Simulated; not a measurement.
# SnO2 (2H monolayer): band gap by G0W0 on HSE06, part 2 of 2

Wanted: the gap of SnO2 (2H monolayer) with a many-body correction, and the time that it takes.

HSE06, then G0W0 on it, plane waves, PAW. Known limits of the many-body steps: finite bands, screening cutoff and k mesh; no spin-orbit coupling in G0W0.

So far. Step 2 (The starting point: HSE06): Over mesh and listed points the gap is 2.028 eV, from k = (0.333, 0.333, 0.000) to k = Γ. The least direct gap found is 2.707 eV, at k = Γ. The program's warnings for this run: metallic iterate.

In doubt: masses and optical values from hybrid runs of this build are listed as unsure (step 3), which bears on the screening that GW takes from such a start.

### Step 3. One-shot GW

G0W0 replaces the xc potential by a self-energy built once from the orbitals of the start. Levels are corrected in the window of bands that the input names, at points of the mesh.

This step: G0W0 on HSE06, plane waves, PAW; PAW set soft_1.

File input.yaml:

```yaml
crystal:
  lattice:
    - [3.0633657874, 0.0, 0.0]
    - [-1.5316828937, 2.652952593, 0.0]
    - [0.0, 0.0, 28.1]
  atoms:
    - { symbol: Sn, position: [0.3333333333, 0.6666666667, 0.5] }
    - { symbol: O, position: [0.6666666667, 0.3333333333, 0.5434533073] }
    - { symbol: O, position: [0.6666666667, 0.3333333333, 0.4565466927] }
  periodic: [true, true, false]
kpoints:
  mp_grid: { grid: [6, 6, 1] }
hamiltonian:
  xc: hse06
  pseudopotentials: { kind: paw, paw: { folder: soft_1 } }
scf:
  occupations: { method: fixed }
gw:
  n_empty_bands: 205
  ecut_chi: 54.0
  qp_bands: [v2, c2]
  qp_kpoints: band_edges
  screening: { model: contour_deformation }
```

Run with:

```bash
$ dft run input.yaml --threads 8 --pin off --max-ram 17510MiB --backend cpu --events-out ev --progress --plain --runs-dir out
```

Numbers of over 12 decimals in the logs are rounded to 6 here.

Log:

```text
[...]
Crystal: 3 atoms, lattice volume = 228.368 Å³
Basis set: ecut = 420 eV, 4437 PW (Γ)
Bands: 17, of which v1, the nominal top of the filled ones, is band 13 counted from 1 (12 counted from 0)
Symmetry: 12 space group operations
[...]
k-points: 7 of 36 (time reversal used)
[...]
SCF iter   7: F=-7157.136431 eV  HF=-7157.136434 eV  |F-HF|=3.44e-6  |Δ(HF+E_count)|=   2.40e-5  Δρ=5.41e-5  dr2=6.82e-6  ethr=2.74e-7  ⟨swp⟩=3.6  Hψ=329  notcnv=0  defer=3
SCF 1 stopped early in 7 iterations: F = -7157.136431 eV  dr2 = 6.82e-6
[...]
Frozen-core exchange: fock
SCF iter   1: F=—  HF=-7160.486098 eV  |F-HF|=—  |Δ(HF+E_count)|=         —  Δρ=4.40e-3  dr2=5.19e-2  ethr=2.62e-7  ⟨swp⟩=15.4  Hψ=826  notcnv=1
[...]
SCF iter   5: F=-7160.482367 eV  HF=-7160.482370 eV  |F-HF|=2.88e-6  |Δ(HF+E_count)|=   1.58e-4  Δρ=7.37e-5  dr2=5.23e-6  ethr=9.86e-8  ⟨swp⟩=5.1  Hψ=444  notcnv=0  defer=2
SCF 2 stopped early in 5 iterations: F = -7160.482367 eV  dr2 = 5.23e-6
[...]
hybrid outer 1: dexx = +1.504e-2 eV, tail = 5.20e-5 eV
[...]
Frozen-core exchange: fock
SCF iter   1: F=—  HF=-7160.481998 eV  |F-HF|=—  |Δ(HF+E_count)|=         —  Δρ=3.14e-5  dr2=1.08e-6  ethr=1.00e-6  ⟨swp⟩=3.0  Hψ=284  notcnv=0
[...]
SCF iter   3: F=-7160.481999 eV  HF=-7160.481999 eV  |F-HF|=3.21e-9  |Δ(HF+E_count)|=   4.10e-8  Δρ=5.74e-6  dr2=2.85e-8  ethr=5.41e-10  ⟨swp⟩=3.7  Hψ=294  notcnv=0  defer=7
SCF 3 converged in 3 iterations: F = -7160.481999 eV  dr2 = 2.85e-8
[...]
NSCF: frozen V_eff on 7 k-points
Exchange-term sweep: 0 of 7 (spin, k) points
Exchange-term sweep: 1 of 7 (spin, k) points
Exchange-term sweep: 2 of 7 (spin, k) points
Exchange-term sweep: 3 of 7 (spin, k) points
Exchange-term sweep: 4 of 7 (spin, k) points
Exchange-term sweep: 5 of 7 (spin, k) points
Exchange-term sweep: 6 of 7 (spin, k) points
Exchange-term sweep: 7 of 7 (spin, k) points
G₀W₀ screening: q 1/7
[... further progress lines ...]
[...]
Free energy (F): -7160.481999 eV
Frozen-core exchange: fock
[...]
Internal energy: -7160.481999 eV  (E = F + TS)
E sigma→0 (E₀):  -7160.481999 eV
Fermi energy:    -9.758564 eV
[...]
--- Band table (eV; the first three rows and the last of 7) ---
  k-point 0: bands = [... 9 lower, -11.0137, -10.5197, -10.4374, -10.4374, -7.7305, -2.1719]
  k-point 1: bands = [... 9 lower, -11.4338, -11.4067, -10.4893, -10.3447, -6.3980, -0.9206]
  k-point 2: bands = [... 9 lower, -12.9642, -12.1418, -10.5897, -10.0052, -4.8705, -2.1897]
  k-point 6: bands = [... 9 lower, -13.1718, -13.0749, -11.7169, -9.7586, -3.2312, -2.9264]
  the weakly bound empty levels are not read free of the cell's end (exact_exchange)
  guard bands above this table: 2 of the run's 17 bands. The solve was not asked for them (output.publish_guard_bands: true or output.eigenvalues: true publishes all)
--- G₀W₀: contour deformation, 6 samples at zero and on the imaginary axis and 3 off it, 36 q-points, 205 empty bands' worth ---
  eigenvalues of the whole cell's RPA ε∞ on this k-mesh (on a slab, of 1 + 4πα/V) = 1.1098, 1.5942, 1.5942; static W/v taken at q = 0 is 0.746401
  gw.qp_kpoints: band_edges: 7 of 7 stored k-points solved, in 1 pass; an edge of the gap read off the rows below is read off those points alone
    ik  band        ε_KS         Σx   Σc(E_QP)       V_xc       Z   E_QP_lin       E_QP  E_QP is
     0    12    -10.4374   -25.7477     3.7805   -22.0222  0.7687   -10.3824   -10.3823  root
     0    13    -10.4374   -25.7477     3.7805   -22.0222  0.7687   -10.3824   -10.3823  root
     0    14     -7.7305   -13.3533    -1.9014   -16.5473  0.8195    -6.4179    -6.4380  root
     0    15     -2.1719    -7.6610    -3.2637   -11.8592  0.8555    -1.2274    -1.2374  root
     1    12    -10.4893   -25.7942     3.7876   -22.0461  0.7685   -10.4499   -10.4499  root
     1    13    -10.3447   -25.5605     4.2806   -21.1901  0.7571   -10.4346   -10.4344  root
     1    14     -6.3980   -14.2724    -2.0996   -17.8224  0.8118    -4.9168    -4.9475  root
     1    15     -0.9206    -7.8215    -3.1869   -12.0202  0.8381     0.0864     0.0912  root
     2    12    -10.5897   -25.8802     3.7978   -22.0933  0.7683   -10.5788   -10.5788  root
     2    13    -10.0052   -26.1075     4.2684   -21.7836  0.7597   -10.0607   -10.0607  root
     2    14     -4.8705   -13.5648    -2.7330   -17.7847  0.8108    -3.3448    -3.3837  root
     2    15     -2.1897   -10.3964    -3.5728   -15.2951  0.8221    -0.8280    -0.8638  root
     3    12    -10.6382   -25.9191     3.8007   -22.1164  0.7683   -10.6403   -10.6403  root
     3    13     -9.8281   -26.4025     4.2599   -22.1074  0.7609    -9.8633    -9.8633  root
     3    14     -4.0925   -11.3465    -3.2363   -15.9072  0.8293    -2.7400    -2.7681  root
     3    15     -3.5674   -12.8358    -3.0379   -17.3822  0.8087    -2.0160    -2.0589  root
     4    12    -10.7559   -25.6393     3.8207   -21.8084  0.7666   -10.7662   -10.7662  root
     4    13    -10.0827   -25.9948     4.2596   -21.6725  0.7594   -10.1455   -10.1454  root
     4    14     -5.0317   -14.3971    -2.5483   -18.4929  0.8046    -3.4406    -3.4842  root
     4    15     -1.0846   -10.5072    -3.8430   -15.7083  0.8139     0.3139     0.2736  root
     5    12    -11.1031   -25.4296     3.8245   -21.5387  0.7649   -11.1697   -11.1696  root
     5    13     -9.8345   -26.4011     4.2642   -22.1004  0.7608    -9.8710    -9.8710  root
     5    14     -3.8746   -13.4434    -2.9726   -17.9519  0.8072    -2.2936    -2.3387  root
     5    15     -2.7549   -12.0510    -3.3679   -16.8853  0.8152    -1.2460    -1.2883  root
     6    12    -11.7169   -24.9690     3.8678   -20.9490  0.7596   -11.8696   -11.8691  root
     6    13     -9.7586   -26.5307     4.2685   -22.2345  0.7612    -9.7862    -9.7862  root
     6    14     -3.2312   -11.3859    -3.1841   -15.9415  0.8115    -1.8257    -1.8597  root
     6    15     -2.9264   -14.7252    -3.2272   -19.6932  0.8046    -1.1185    -1.1856  root
```

Elapsed: 66 s, on 8 threads of Arm Neoverse V2, shared host; peak memory 2.4 GiB; 7.8 min of CPU time.

Numbers from this step:

```yaml
bands_summed: 218
plane_waves_in_the_screening_matrix: 195
q_points_in_the_mesh: 36
g0w0_gap_over_the_corrected_points: 3.348 eV
k_of_the_valence_top: 0.3333, 0.3333, 0
k_of_the_conduction_bottom: 0, 0, 0
starting_gap_on_the_mesh: 2.028 eV
z_at_the_valence_top: 0.7612
z_at_the_conduction_bottom: 0.8195
least_direct_g0w0_gap_over_the_corrected_points: 3.944 eV
```

Over all 7 irreducible mesh points the G0W0 gap is 3.348 eV, from k = (0.333, 0.333, 0.000) to k = Γ. The HSE06 gap of this run on the mesh is 2.028 eV. The two states that bound the G0W0 gap lie that far apart at the start, so the correction of the gap is 3.348 − 2.028 = +1.320 eV. The program's warnings for this run: metallic iterate.

Labels follow the order of the start: v1 is the top filled band, c1 the lowest empty one; levels that stay degenerate share a row, the window can cut a multiplet, doubted levels are not marked in this list, bands outside the window were not corrected, and the list may be a part of the corrected levels. The levels before and after the correction (eV, zero at the valence-band top of each column):

```
       conduction bottom  valence top
HSE06               2.03         0.00
 G0W0               3.35         0.00
```

```
                    level  occupation  energy (eV)
HSE06             Γ v2-v1           2       -0.679
HSE06                Γ c1           0        2.028
HSE06                Γ c2           0        7.587
HSE06  (0.333 0.333 0) v2           2       -1.958
HSE06  (0.333 0.333 0) v1           2        0.000
HSE06  (0.333 0.333 0) c1           0        6.527
HSE06  (0.333 0.333 0) c2           0        6.832
 G0W0             Γ v2-v1           2       -0.596
 G0W0                Γ c1           0        3.348
 G0W0                Γ c2           0        8.549
 G0W0  (0.333 0.333 0) v2           2       -2.083
 G0W0  (0.333 0.333 0) v1           2        0.000
 G0W0  (0.333 0.333 0) c1           0        7.927
 G0W0  (0.333 0.333 0) c2           0        8.601
```

The parts of the quasiparticle energy for the two states that bound the G0W0 gap, in eV on the run's own scale (QP = start + Σx + Σc − Vxc, with Σc at the quasiparticle energy):

```
             edge                      k  band   start       Σx      Σc      Vxc      Z      QP
      valence top  (0.333, 0.333, 0.000)    13  −9.759  −26.531   4.269  −22.235  0.761  −9.786
conduction bottom                      Γ    14  −7.731  −13.353  −1.901  −16.547  0.820  −6.438
```

For a hybrid start, Vxc holds its share of exact exchange.

### Step 4. The runs together

Each gap is the least one over the points named; times are wall times on shared hosts, not benchmarks. A G0W0 time includes the run's own self-consistent start. Runs with listed points see these and the mesh alone, so an edge that moves elsewhere is missed.

```
     level   mesh       files, cutoff  bands summed, screening                         points  gap (eV)            valence top  conduction bottom  least direct gap (eV)  time
     HSE06  6×6×1  soft_1 PAW, 420 eV                        -         mesh and listed points     2.028  (0.333, 0.333, 0.000)                  Γ                  2.707  13 s
G0W0@HSE06  6×6×1  soft_1 PAW, 420 eV               218, 54 eV  all 7 irreducible mesh points     3.348  (0.333, 0.333, 0.000)                  Γ                  3.944  66 s
```

### Step 5. Summary of results

* HSE06 gap over mesh and listed points: 2.028 eV, from k = (0.333, 0.333, 0.000) to k = Γ
* G0W0@HSE06 gap over all 7 irreducible mesh points: 3.348 eV, from k = (0.333, 0.333, 0.000) to k = Γ
* GW settings: 6×6×1 mesh, 205 empty bands, screening to 54 eV, PAW set soft_1 files
* known limits: finite bands, screening cutoff and k mesh; no spin-orbit coupling in G0W0

**Reading.** Over all 7 irreducible mesh points the G0W0 gap is 3.348 eV, from k = (0.333, 0.333, 0.000) to k = Γ. The HSE06 gap of this run on the mesh is 2.028 eV. The two states that bound the G0W0 gap lie that far apart at the start, so the correction of the gap is 3.348 − 2.028 = +1.320 eV. The valence state moves by −9.786 − (−9.759) = −0.027 eV and the conduction state by −6.438 − (−7.731) = +1.293 eV, on the run's own scale; how far single levels stand from their limit in bands is not shown. Both edges that HSE06 shows over mesh and listed points lie at k points where levels were corrected. Levels at other points were not corrected, so a lower G0W0 gap elsewhere in the zone is not ruled out. No second run with other bands and screening cutoff is shown, so the distance to the basis limit is not known. On another start, G0W0@PBEsol runs of this series (6×6×1 mesh, soft_1 PAW; not shown as steps) give 2.834 eV with 85 bands and 27 eV, 2.521 eV with 218 bands and 54 eV, 2.496 eV with 455 bands and 90 eV and 2.564 eV with 826 bands and 135 eV. G0W0 on other starts in this series, not shown as steps and not all at these settings: 2.521 eV on PBEsol (6×6×1, soft_1 PAW, 218 bands, 54 eV). Two runs of this series at another level, not shown as steps, test spin-orbit coupling. PBEsol+SOC against PBEsol: 0.694 − 0.692 = +0.002 eV, with the same mesh, set of files (read in its fully relativistic form for the spin-orbit run) and cutoff, and both edges at the same k points. What spin-orbit coupling does to the G0W0 levels was not computed, so no sum with the G0W0 gap is formed. For the G0W0 step: the program's warnings for this run: metallic iterate. The G0W0 runs are scalar-relativistic. No pair of G0W0 runs that differ in the mesh alone is shown (6×6×1 is a supercell whose nearest images lie 18 Å apart), so the error from the mesh is not known here. G0W0 is shown with one set of atomic data (soft_1 PAW), so the error from the files is not known here.

[Paths, hosts, dates, memory and timing lines, banners, echoed tables and standing remarks are left out of the program output.]

[Logs are printed without paths, hosts, clocks, repeated set-up lines and the standing remarks that a program may print on its own settings, such as how far it seeks lower states.]

[Runs of the session that timed out or met a known fault of the program may be left out.]

[Cells called generated may have been cut or substituted from an entry of the Crystallography Open Database or the Materials Project.]

[Hosts, paths, dates, database ids (printed as entryN), source tags and the programs' standing remarks are cut or masked in the printed files.]
